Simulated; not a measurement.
# 1T-ZrS2 bilayer (AA) in a perpendicular field

Aim: how the 1T-ZrS2 bilayer (AA) screens a field along its normal, and what the field does to its bands. A positive field points along +c.

Program: an electronic-structure code. Level of theory: plane-wave DFT, RPBE-D3(BJ), built-in PAW, in the first sound run; inputs show where later runs differ. Results are calculated unless marked as measured.

Report form: the programs' logs are mostly left out.

## (1) Set-up

The cell holds 6 atoms: 4 S and 2 Zr. Cell: a = 3.680 Å, b = 3.680 Å, c = 27.302 Å, α = 90.0°, β = 90.0°, γ = 120.0°. Regions: layer 1: 1T-ZrS2, 3 atoms (2 S and 1 Zr); layer 2: 1T-ZrS2, 3 atoms (2 S and 1 Zr). Vacuum lies along c.

## (2) Relaxing the slab

The starting cell is a guess, so the in-plane lattice and the atoms are relaxed first, with the slab cut off from its images along the normal. The program lengthens the vector along the normal by itself, so c and the volume that it reports differ from the typed ones.

The input, input.yaml:

```yaml
crystal:
  lattice:
    - [3.68, 0.0, 0.0]
    - [-1.84, 3.1869734859, 0.0]
    - [0.0, 0.0, 27.3016082603]
  atoms:
    - { symbol: S, position: [0.6666666667, 0.3333333333, 0.3296509097] }
    - { symbol: Zr, position: [0.0, 0.0, 0.3873545457] }
    - { symbol: S, position: [0.3333333333, 0.6666666667, 0.4450581817] }
    - { symbol: S, position: [0.6666666667, 0.3333333333, 0.5549418183] }
    - { symbol: Zr, position: [0.0, 0.0, 0.6126454543] }
    - { symbol: S, position: [0.3333333333, 0.6666666667, 0.6703490903] }
  periodic: [true, true, false]
kpoints:
  mp_grid: { grid: [12, 12, 1] }
hamiltonian:
  xc: rpbe
  dispersion: d3bj
scf:
  occupations: { method: fermi_dirac, width: 0.05 }
  convergence: { dr2_threshold: 1.0e-09 }
relax:
  f_tol: 0.004
  max_steps: 90
  cell: {}
output:
  write_potential: true
  write_density: true
  volumetric_format: npy
```

The run is started by

```console
> dft run input.yaml --threads 4 --pin off --max-ram 6144MiB --backend cpu --events-out ev --progress --plain --runs-dir out
```

Elapsed: 97 s, on 4 threads of Arm Neoverse N1, shared host; peak memory 0.96 GiB.

Step by step:

| step | energy less that of the first step (eV) | largest force component (eV/Å) | volume (Å³) |
| --- | --- | --- | --- |
| 1 | 0.0000 | 1.9302 | 497.31 |
| 2 | -0.9340 | 0.7286 | 473.50 |
| 3 | -1.2558 | 0.1721 | 446.67 |
| 4 | -1.3777 | 0.1147 | 432.88 |
| 5 | -1.4012 | 0.3572 | 430.43 |
| 6 | -1.4207 | 0.0359 | 433.43 |
| 7 | -1.4211 | 0.0046 | 432.39 |
| 8 | -1.4211 | 0.0006 | 432.34 |
| 9* | -1.4195 | 0.0011 | 432.34 |

Relaxation steps marked * repeat the geometry before them on a plane-wave basis chosen anew for their cell, so energy and pressure can jump there.

Forces are held to the 12 operations that the run works with; a distortion that breaks them can't arise in this run.

| cell as run | before | after | change |
| --- | --- | --- | --- |
| a (Å) | 3.680 | 3.431 | -6.8 % |
| b (Å) | 3.680 | 3.431 | -6.8 % |

The atoms that moved most (Å, along periodic axes as changes of fractional coordinates times the final cell, across vacuum about the mean position):

| atom | dx | dy | dz | length |
| --- | --- | --- | --- | --- |
| S1 | 0.000 | 0.000 | 0.468 | 0.468 |
| S6 | 0.000 | 0.000 | -0.468 | 0.468 |
| Zr2 | 0.000 | 0.000 | 0.409 | 0.409 |
| Zr5 | 0.000 | 0.000 | -0.409 | 0.409 |
| S4 | 0.000 | 0.000 | -0.346 | 0.346 |
| S3 | 0.000 | 0.000 | 0.346 | 0.346 |

The relaxed structure:

```xyz
6
Lattice="3.4312 0.0000 0.0000 -1.7156 2.9715 0.0000 0.0000 0.0000 42.4032" Properties=species:S:1:pos:R:3
S     1.7156    0.9905    9.4681
Zr    0.0000    0.0000   10.9846
S     0.0000    1.9810   12.4968
S     1.7156    0.9905   14.8048
Zr    0.0000    0.0000   16.3171
S     0.0000    1.9810   17.8336
```

Numbers from this step:

| Quantity | Value |
| --- | --- |
| energy at zero smearing | -12022.8925 eV |

The lattice constant a goes from 3.680 to 3.431 Å.

## (3) Atoms held, field 0

A sawtooth potential applies the field, turning back in the middle of the vacuum. With the dipole correction the typed value is the field outside the slab. The induced dipole is small, so the SCF threshold is tight.

The cell differs from the one that the last finished run ended in (c 42.403 → 26.366 Å).

The input, input.yaml:

```yaml
crystal:
  lattice:
    - [3.4312310503, 0.0, 0.0]
    - [-1.7156155252, 2.9715332558, 0.0]
    - [0.0, 0.0, 26.3655052005]
  atoms:
    - { symbol: S, position: [0.6666666667, 0.3333333333, 0.3413551127] }
    - { symbol: Zr, position: [0.0, 0.0, 0.3988736515] }
    - { symbol: S, position: [0.3333333333, 0.6666666667, 0.456231214] }
    - { symbol: S, position: [0.6666666667, 0.3333333333, 0.543768786] }
    - { symbol: Zr, position: [0.0, 0.0, 0.6011263485] }
    - { symbol: S, position: [0.3333333333, 0.6666666667, 0.6586448873] }
kpoints:
  mp_grid: { grid: [18, 18, 1] }
  band_path:
    path: [[0, 0, 0], [0.5, 0, 0], [0.33333333, 0.33333333, 0], [0, 0, 0]]
    npoints: 16
hamiltonian:
  xc: rpbe
  dispersion: d3bj
scf:
  occupations: { method: fermi_dirac, width: 0.05 }
  convergence: { dr2_threshold: 1.0e-10 }
efield:
  axis: 3
  dipole_correction: true
  ramp_position: 0.97
  ramp_width: 0.06
  amplitude: 0
output:
  dos: { projected: true, e_range: [-6, 5] }
  bader: true
  write_potential: true
  write_density: true
  volumetric_format: npy
  elf: true
```

It took 43 s on 4 threads; peak memory 0.71 GiB; 2.8 min of CPU time.

Numbers from this step:

```
energy at zero smearing            : -12022.8953 eV
dipole along the normal            : 1.41e-6 e·Å
gap along the path                 : 0.3128 eV
smallest direct gap along the path : 1.159 eV
ionisation energy, upper face      : 5.846 eV
electron affinity, upper face      : 5.533 eV
gap, the smaller of path and mesh  : 0.3128 eV
```

Running mean over a fixed 2.8 Å (it still follows the layers) of the planar mean; the ramp of the sawtooth is left out. Electron's electrostatic potential energy less the Fermi level against z:

z (Å), electron's electrostatic potential energy less the Fermi level (eV) and a bar from the least value:
```
      3.5       5.71 ##############################
      4.0       5.71 ##############################
      4.5       5.71 ##############################
      5.0       5.71 ##############################
      5.5       5.71 ##############################
      6.0       5.68 ##############################
      6.5       5.57 ##############################
      7.0       4.98 #############################
      7.5       3.29 #########################
      8.0       1.11 #####################
      8.5      -1.12 #################
      9.0      -4.31 ##########
      9.5      -7.80 ####
     10.0      -9.35 
     10.5      -9.61 
     11.0      -9.47 
     11.5      -8.16 ###
     12.0      -4.99 #########
     12.5      -2.70 ##############
     13.0      -2.39 ##############
     13.5      -2.41 ##############
     14.0      -3.07 #############
     14.5      -5.90 #######
     15.0      -8.74 ##
     15.5      -9.54 
     16.0      -9.58 
     16.5      -9.16 #
     17.0      -6.98 #####
     17.5      -3.33 ############
     18.0      -0.49 ##################
     18.5       1.71 ######################
     19.0       3.83 ##########################
     19.5       5.24 #############################
     20.0       5.62 ##############################
     20.5       5.69 ##############################
     21.0       5.71 ##############################
     21.5       5.71 ##############################
     22.0       5.71 ##############################
     22.5       5.71 ##############################
     23.0       5.71 ##############################
```

The density of states has structure finer than the step of the table below, so its rows give means over 0.25 eV, whole bins alone (the curve runs from -6 to 1.94 eV). Peaks (eV: height): -4.260: 12.6, -3.900: 10.7, -3.190: 9.60, -3.020: 11.0, -2.910: 16.3, -2.690: 9.55, -1.400: 11.2.

Density of states against energy, zero at the Fermi level of the run, which the smearing sets inside the gap; means over each step:

| energy (eV) | density of states (states/eV a cell) |
| --- | --- |
| -5.75 | 0 |
| -5.50 | 0.745 |
| -5.25 | 2.85 |
| -5.00 | 5.94 |
| -4.75 | 2.55 |
| -4.50 | 0.780 |
| -4.25 | 5.77 |
| -4.00 | 5.58 |
| -3.75 | 4.72 |
| -3.50 | 3.32 |
| -3.25 | 5.90 |
| -3.00 | 10.1 |
| -2.75 | 9.36 |
| -2.50 | 5.38 |
| -2.25 | 5.27 |
| -2.00 | 4.03 |
| -1.75 | 5.46 |
| -1.50 | 5.79 |
| -1.25 | 5.41 |
| -1.00 | 2.99 |
| -0.75 | 2.02 |
| -0.50 | 1.23 |
| -0.25 | 0.237 |
| 0.00 | 7.8e-5 |
| 0.25 | 0.494 |
| 0.50 | 1.61 |
| 0.75 | 1.97 |
| 1.00 | 2.30 |
| 1.25 | 2.84 |
| 1.50 | 4.14 |
| 1.75 | 2.27 |

Projected DOS per atom over height of the atomic layer and energy from the Fermi level. Layers: S Zr S S Zr S from below.

Values in states/eV, 22 rows by 6 columns, each cell a mean:
```
0.17 0.90 0.15 0.15 0.90 0.17
0.22 1.42 0.20 0.20 1.42 0.22
0.18 0.84 0.17 0.17 0.84 0.18
0.14 0.65 0.15 0.15 0.65 0.14
0.08 0.36 0.07 0.07 0.36 0.08
0.00 0.00 0.00 0.00 0.00 0.00
0.14 0.03 0.12 0.12 0.03 0.14
0.46 0.11 0.41 0.41 0.11 0.46
0.85 0.24 0.84 0.84 0.24 0.85
1.27 0.36 1.16 1.16 0.36 1.27
1.10 0.34 1.00 1.00 0.34 1.10
1.11 0.44 0.80 0.80 0.44 1.11
1.07 0.75 1.24 1.24 0.75 1.07
1.87 1.65 1.66 1.66 1.65 1.87
1.01 0.85 1.00 1.00 0.85 1.01
0.95 0.43 0.44 0.44 0.43 0.95
1.33 0.80 0.55 0.55 0.80 1.33
0.78 0.49 0.62 0.62 0.49 0.78
0.12 0.39 0.97 0.97 0.39 0.12
0.27 0.64 1.32 1.32 0.64 0.27
0.11 0.20 0.30 0.30 0.20 0.11
0.00 0.00 0.00 0.00 0.00 0.00
```
Columns: height of the atomic layer (Å) from 9 to 17.4 (not evenly spaced); rows upwards: energy from the Fermi level (eV) from -5.96 to 1.96.

Electronic bands along the path, in eV, zero at the Fermi level of the run, which the smearing sets inside the gap:

| point | band 21 | band 22 | band 23 | band 24 | band 25 | band 26 | band 27 | band 28 |
| --- | --- | --- | --- | --- | --- | --- | --- | --- |
| Γ | -0.40 | -0.40 | -0.13 | -0.13 | 1.41 | 1.41 | 1.48 | 1.48 |
| halfway | -1.52 | -1.37 | -1.03 | -0.84 | 0.82 | 0.91 | 2.70 | 2.75 |
| M | -2.30 | -1.44 | -1.28 | -0.98 | 0.18 | 0.36 | 3.81 | 3.82 |
| halfway | -2.60 | -2.19 | -1.92 | -1.61 | 1.14 | 1.46 | 3.39 | 3.50 |
| K | -2.59 | -2.43 | -2.43 | -1.92 | 2.64 | 2.64 | 2.64 | 2.71 |
| halfway | -2.10 | -2.07 | -1.26 | -1.06 | 1.51 | 1.68 | 1.86 | 2.16 |
| Γ | -0.40 | -0.40 | -0.13 | -0.13 | 1.41 | 1.41 | 1.48 | 1.48 |

ELF in the ca plane at fractional y = 0.000, with atoms of Zr within 0.2 Å of it. It is the smooth field of the valence electrons, not physical close to the nuclei.

Ten even steps from '0' (0.00) to '9' (0.81), each cell a mean:
```
00000000000000000001106967930100001017858821
00000000000000000123422799623420013324898423
00000000000000001368873222258852147863222368
00000000000000013689997412589973169996313699
00000000000000013689998523699983269997424799
00000000000000002579996211379972158985112489
00000000000000000246652466335641036642565236
00000000000000000012214999821210002116989611
00000000000000000000006824940000000028717820
```
Columns run along c (16.0 Å, from fractional 0.07 to 0.67 of the cell), rows up along a (3.4 Å). Atoms in or near the plane, at fractional coordinates: Zr at (0.40, 0.00), Zr at (0.60, 0.00).

Electrostatic potential energy in the ca plane at fractional y = 0.000, with atoms of Zr within 0.2 Å of it. With pseudopotentials it is smooth inside the atoms' cores, unlike the true potential.

Ten even steps from '0' (-64 eV) to '9' (7 eV), each cell a mean:
```
99999999999999999999985100278999999974000479
99999999999999999999987523589999999986424689
99999999999999999999998877889999999988777889
99999999999999999999889988998899998889989988
99999999999999999999889999998899998889999988
99999999999999999999998888888999999998888899
99999999999999999999998655789999999987656789
99999999999999999999986201478999999985101589
99999999999999999999985000168999999973000379
```
Columns run along c (16.0 Å, from fractional 0.07 to 0.67 of the cell; values clipped at the 3rd and 97th percentile), rows up along a (3.4 Å). Atoms in or near the plane, at fractional coordinates: Zr at (0.40, 0.00), Zr at (0.60, 0.00).

Valence density in the ca plane at fractional y = 0.000, with atoms of Zr within 0.2 Å of it. It is the smooth field of the valence electrons, not physical close to the nuclei.

Ten steps, logarithmic in the rise over the least value, from '0' (0.0 e/Å³) to '9' (3.9 e/Å³), each cell a mean:
```
00000000000000000012237999953211112348999843
00000000000000000112345788743321123346888643
00000000000000000123444555444432234444555444
00000000000000000234554433455543345554434455
00000000000000001234554433455543345554333455
00000000000000000134554444445443234554444455
00000000000000000123444677544332223445676544
00000000000000000012336899853221112347999743
00000000000000000011237999963211112258999852
```
Columns run along c (16.0 Å, from fractional 0.07 to 0.67 of the cell), rows up along a (3.4 Å). Atoms in or near the plane, at fractional coordinates: Zr at (0.40, 0.00), Zr at (0.60, 0.00).

The gap is 0.31 eV, with the valence edge 5.85 eV and the conduction edge 5.53 eV under the upper vacuum level.

## (4) Atoms held, field 0.1 V/Å

input.yaml, as its differences from that of step 3:

```diff
@@ -28,6 +28,4 @@
   ramp_width: 0.06
-  amplitude: 0
+  amplitude: 0.1
 output:
-  dos: { projected: true, e_range: [-6, 5] }
-  bader: true
   write_potential: true
@@ -35,2 +33 @@
   volumetric_format: npy
-  elf: true
```

The job ended after 25 s (4 threads; peak memory 0.69 GiB).

The dipole is 0.0556 e·Å, and the gap 0.309 eV.

## (5) Atoms held, field -0.1 V/Å

input.yaml, as its differences from that of step 4:

```diff
@@ -28,3 +28,3 @@
   ramp_width: 0.06
-  amplitude: 0.1
+  amplitude: -0.1
 output:
```

Run time: 25 s. Hardware: 4 threads; peak memory 0.69 GiB.

The dipole is -0.0556 e·Å, and the gap 0.309 eV.

## (6) Atoms held, field 0.5 V/Å

input.yaml, as its differences from that of step 5:

```diff
@@ -28,3 +28,3 @@
   ramp_width: 0.06
-  amplitude: -0.1
+  amplitude: 0.5
 output:
```

Elapsed: 28 s, on 4 threads; peak memory 0.69 GiB; 1.8 min of CPU time.

The dipole is 0.278 e·Å, and the gap 0.231 eV.

## (7) Single point, field -0.3 V/Å

input.yaml, as its differences from that of step 6:

```diff
@@ -28,4 +28,6 @@
   ramp_width: 0.06
-  amplitude: 0.5
+  amplitude: -0.3
 output:
+  dos: { projected: true, e_range: [-6, 5] }
+  bader: true
   write_potential: true
@@ -33 +35,2 @@
   volumetric_format: npy
+  elf: true
```

It took 43 s on 4 threads; peak memory 0.7 GiB; 2.8 min of CPU time.

The dipole is -0.167 e·Å, and the gap 0.279 eV.

## (8) Response, atoms held

This step: plane-wave DFT, RPBE-D3(BJ), built-in PAW; response to a field along the normal, atoms held.

The dipoles give the slope, and the difference of two potentials shows where the field is screened.

Numbers from this step:

```yaml
equivalent_conductor_thickness_p_eps_0ae: 9.864 Å
distance_between_the_outer_atoms: 8.366 Å
```

Table of dipole of the cell by applied field:

| applied field (V/Å) | dipole of the cell (e·Å) |
| --- | --- |
| -0.300 | -0.167 |
| -0.100 | -0.0556 |
| 0.000 | 1.4e-6 |
| 0.100 | 0.0556 |
| 0.500 | 0.278 |

Local field over the applied field, running mean. From the potentials at -0.1 and 0.1 V/Å; running mean over 2.5 Å. Table of local field over applied field by z:

| z (Å) | local field over applied field |
| --- | --- |
| 5 | 0.997 |
| 6 | 0.977 |
| 7 | 0.839 |
| 8 | 0.504 |
| 9 | 0.175 |
| 10 | 0.0502 |
| 11 | 0.0401 |
| 12 | 0.0840 |
| 13 | 0.128 |
| 14 | 0.108 |
| 15 | 0.0495 |
| 16 | 0.0400 |
| 17 | 0.102 |
| 18 | 0.372 |
| 19 | 0.729 |
| 20 | 0.950 |
| 21 | 0.994 |
| 22 | 0.999 |

Electrons, planar mean, per unit field. Table of induced electron density by z:

z (Å), induced electron density (e/Å³ per V/Å) and a bar from the least value:
```
      4.5    0.00000 ##############
      5.0    0.00001 ##############
      5.5    0.00003 ##############
      6.0    0.00011 ###############
      6.5    0.00031 ################
      7.0    0.00084 ##################
      7.5    0.00213 #######################
      8.0    0.00382 ##############################
      8.5    0.00273 ##########################
      9.0    0.00051 ################
      9.5    0.00046 ################
     10.0   -0.00065 ############
     10.5    0.00006 ###############
     11.0    0.00056 #################
     11.5   -0.00010 ##############
     12.0   -0.00034 #############
     12.5   -0.00133 #########
     13.0   -0.00075 ###########
     13.5    0.00118 ###################
     14.0    0.00103 ###################
     14.5    0.00032 ################
     15.0   -0.00014 ##############
     15.5   -0.00048 ############
     16.0    0.00019 ###############
     16.5    0.00046 ################
     17.0   -0.00063 ############
     17.5   -0.00074 ###########
     18.0   -0.00344 
     18.5   -0.00348 
     19.0   -0.00168 #######
     19.5   -0.00064 ############
     20.0   -0.00024 #############
     20.5   -0.00008 ##############
     21.0   -0.00002 ##############
     21.5   -0.00001 ##############
     22.0    0.00000 ##############
```

The smaller of the gaps on the path and on the k-mesh, counted as 0 under 0.03 eV. The gap by applied field:

| applied field (V/Å) | gap (eV) |
| --- | --- |
| -0.300 | 0.279 |
| -0.100 | 0.309 |
| 0.000 | 0.313 |
| 0.100 | 0.309 |
| 0.500 | 0.231 |

By hand: between -0.1 and 0.1 V/Å the dipole changes by 0.1112 e·Å, a slope of 0.5558 e·Å²/V. A perfect conductor of thickness t has p = ε₀AEt, so t = 180.95 × 0.5558 / 10.196 = 9.86 Å (e/ε₀ = 180.95 V·Å, A in Å²).

The induced dipole is that of a conductor 9.86 Å thick.

## (9) Relaxing in the field, field 0.1 V/Å

This step: plane-wave DFT, RPBE-D3(BJ), built-in PAW.

Now the atoms may follow the field. A weak field makes forces of meV/Å to tens of meV/Å, so the force tolerance is set well below the usual one.

input.yaml, the sections that differ from step 7:

```yaml
kpoints:
  mp_grid: { grid: [12, 12, 1] }
efield:
  axis: 3
  dipole_correction: true
  ramp_position: 0.97
  ramp_width: 0.06
  amplitude: 0.1
relax:
  f_tol: 0.001
  max_steps: 60
output:
  write_potential: true
  write_density: true
  volumetric_format: npy
# crystal, hamiltonian, scf: as in step 7
```

Elapsed: 20 s, on 4 threads; peak memory 0.57 GiB.

No atom moved by 0.005 Å in the relaxation.

Numbers from this step:

- energy at zero smearing: -12022.8974 eV
- dipole along the normal: 0.05648 e·Å

The relaxation took 3 steps and lowered the energy by 4.2e-5 eV; the largest force on the free atoms ends at 4.1e-4 eV/Å.

The dipole is 0.0565 e·Å, and the gap on the mesh 0.310 eV.

## (10) Relaxing in the field, field -0.1 V/Å

The opposite sign, again from the field-free geometry; the difference of the two cancels what relaxes without a field.

input.yaml, as its differences from that of step 9:

```diff
@@ -25,3 +25,3 @@
   ramp_width: 0.06
-  amplitude: 0.1
+  amplitude: -0.1
 relax:
```

Elapsed: 19 s, on 4 threads; peak memory 0.57 GiB; 75 s of CPU time.

Hardly anything moved in the relaxation; the energy changed by under 0.2 meV an atom.

Numbers from this step:

```
dipole along the normal : -0.05648 e·Å
```

The relaxation took 3 steps and lowered the energy by 4.2e-5 eV; the largest force on the free atoms ends at 4.1e-4 eV/Å.

The dipole is -0.0565 e·Å, and the gap on the mesh 0.310 eV.

(Part 1 of 2 ends here.)

[Logs are printed without paths, hosts, clocks, repeated set-up lines and the standing remarks that a program may print on its own settings, such as how far it seeks lower states.]

[Hosts, paths, dates, database ids (printed as entryN), source tags and the programs' standing remarks are cut or masked in the printed files.]

[Maps of the electrostatic potential energy from the program leave out the sawtooth potential of an applied field or a dipole correction, so their vacuum need not be flat; planar profiles and work functions include it.]
